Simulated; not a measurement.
## HfO2 monolayer (2H): optical mode 6 A1' to A1 against strain, fitted and tested on a withheld row

System: HfO2 monolayer (2H), 1 Hf and 2 O in the cell. From the study “HfO2 monolayer (2H) under uniaxial strain along the armchair direction, normal to a, with the width clamped”.

Method: DFT PBE, scalar-relativistic, plane waves, PAW; PAW set soft_1. Settings shared by all rows: cutoff 420 eV. The width is clamped, so the contraction across the strain that a free sheet shows is left out. These are harmonic frequencies at zero temperature: anharmonic shifts, linewidths and thermal expansion are left out. Spin-orbit coupling is left out, which can matter for the heavy elements here. The starting cell was built on a prototype and not taken from a measurement. Only the zone centre was solved, so an instability at another wavevector cannot show here. In a sheet the LO-TO splitting vanishes at the zone centre, so no such term is missing here.

Optical modes are counted from below at rest and tracked from member to member by their patterns, and modes that stay within 0.3 cm⁻¹ of each other stand once; imaginary frequencies occur in the series; the cell is clamped and the atoms are relaxed.

Computed values, one withheld:

```tsv
strain (%)	optical mode 6 A1' to A1 (cm⁻¹)
-3	684.88
-2	684.05
-1	683.22
0	682.39
1	681.63
2	?
3	680.05
4	679.27
5	678.48
```

Fit the rows given and predict the optical mode 6 A1' to A1 at strain = 2 %.

**Law.** A mode that keeps its pattern shifts smoothly with strain, linearly at first; a cubic holds the slope and its change. In symbols, ω = c0 + c1 x + c2 x² + c3 x³, x in %, with optical mode 6 A1' to A1 in cm⁻¹.

**Fit.** Least squares on 8 rows gives c0 = 682.411, c1 = -0.7987, c2 = 0.0063929 and c3 = -7.6875e-4.

```tsv
strain (%)	computed	fit	computed − fit
-3	684.88	684.885	-0.005
-2	684.05	684.040	0.010
-1	683.22	683.217	0.003
0	682.39	682.411	-0.021
1	681.63	681.618	0.012
3	680.05	680.052	-0.002
4	679.27	679.269	0.001
5	678.48	678.481	-0.001
```

At zero strain the mode shifts by -0.799 cm⁻¹, or -0.117 %, for each percent of strain.

**Prediction.** At strain = 2 % the law predicts 680.833 cm⁻¹. The computed value is 680.84 cm⁻¹, within one unit of its last digit of the prediction. The row lies between fitted rows, so this is an interpolation. The miss is of the size of the rounding of the printed values.

Measured cost of this study's runs, whether or not they are used above (PBE, HfO2, 3 atoms, cutoff 420 eV), all on 4 threads of Arm Neoverse V2, shared host:

| run | k-mesh | runs | wall time |
| --- | --- | --- | --- |
| cell relaxation | 9×9×1 | 1 | 17 s |
| cell relaxation | 12×12×1 | 2 | 7.6 to 10 s each |
| DFPT phonons | 12×12×1 | 9 | 43 to 69 s each |
| relaxation of atoms | 12×12×1 | 8 | 22 to 31 s each |

[Logs are printed without paths, hosts, clocks, repeated set-up lines and the standing remarks that a program may print on its own settings, such as how far it seeks lower states.]

[Hosts, paths, dates, database ids (printed as entryN), source tags and the programs' standing remarks are cut or masked in the printed files.]
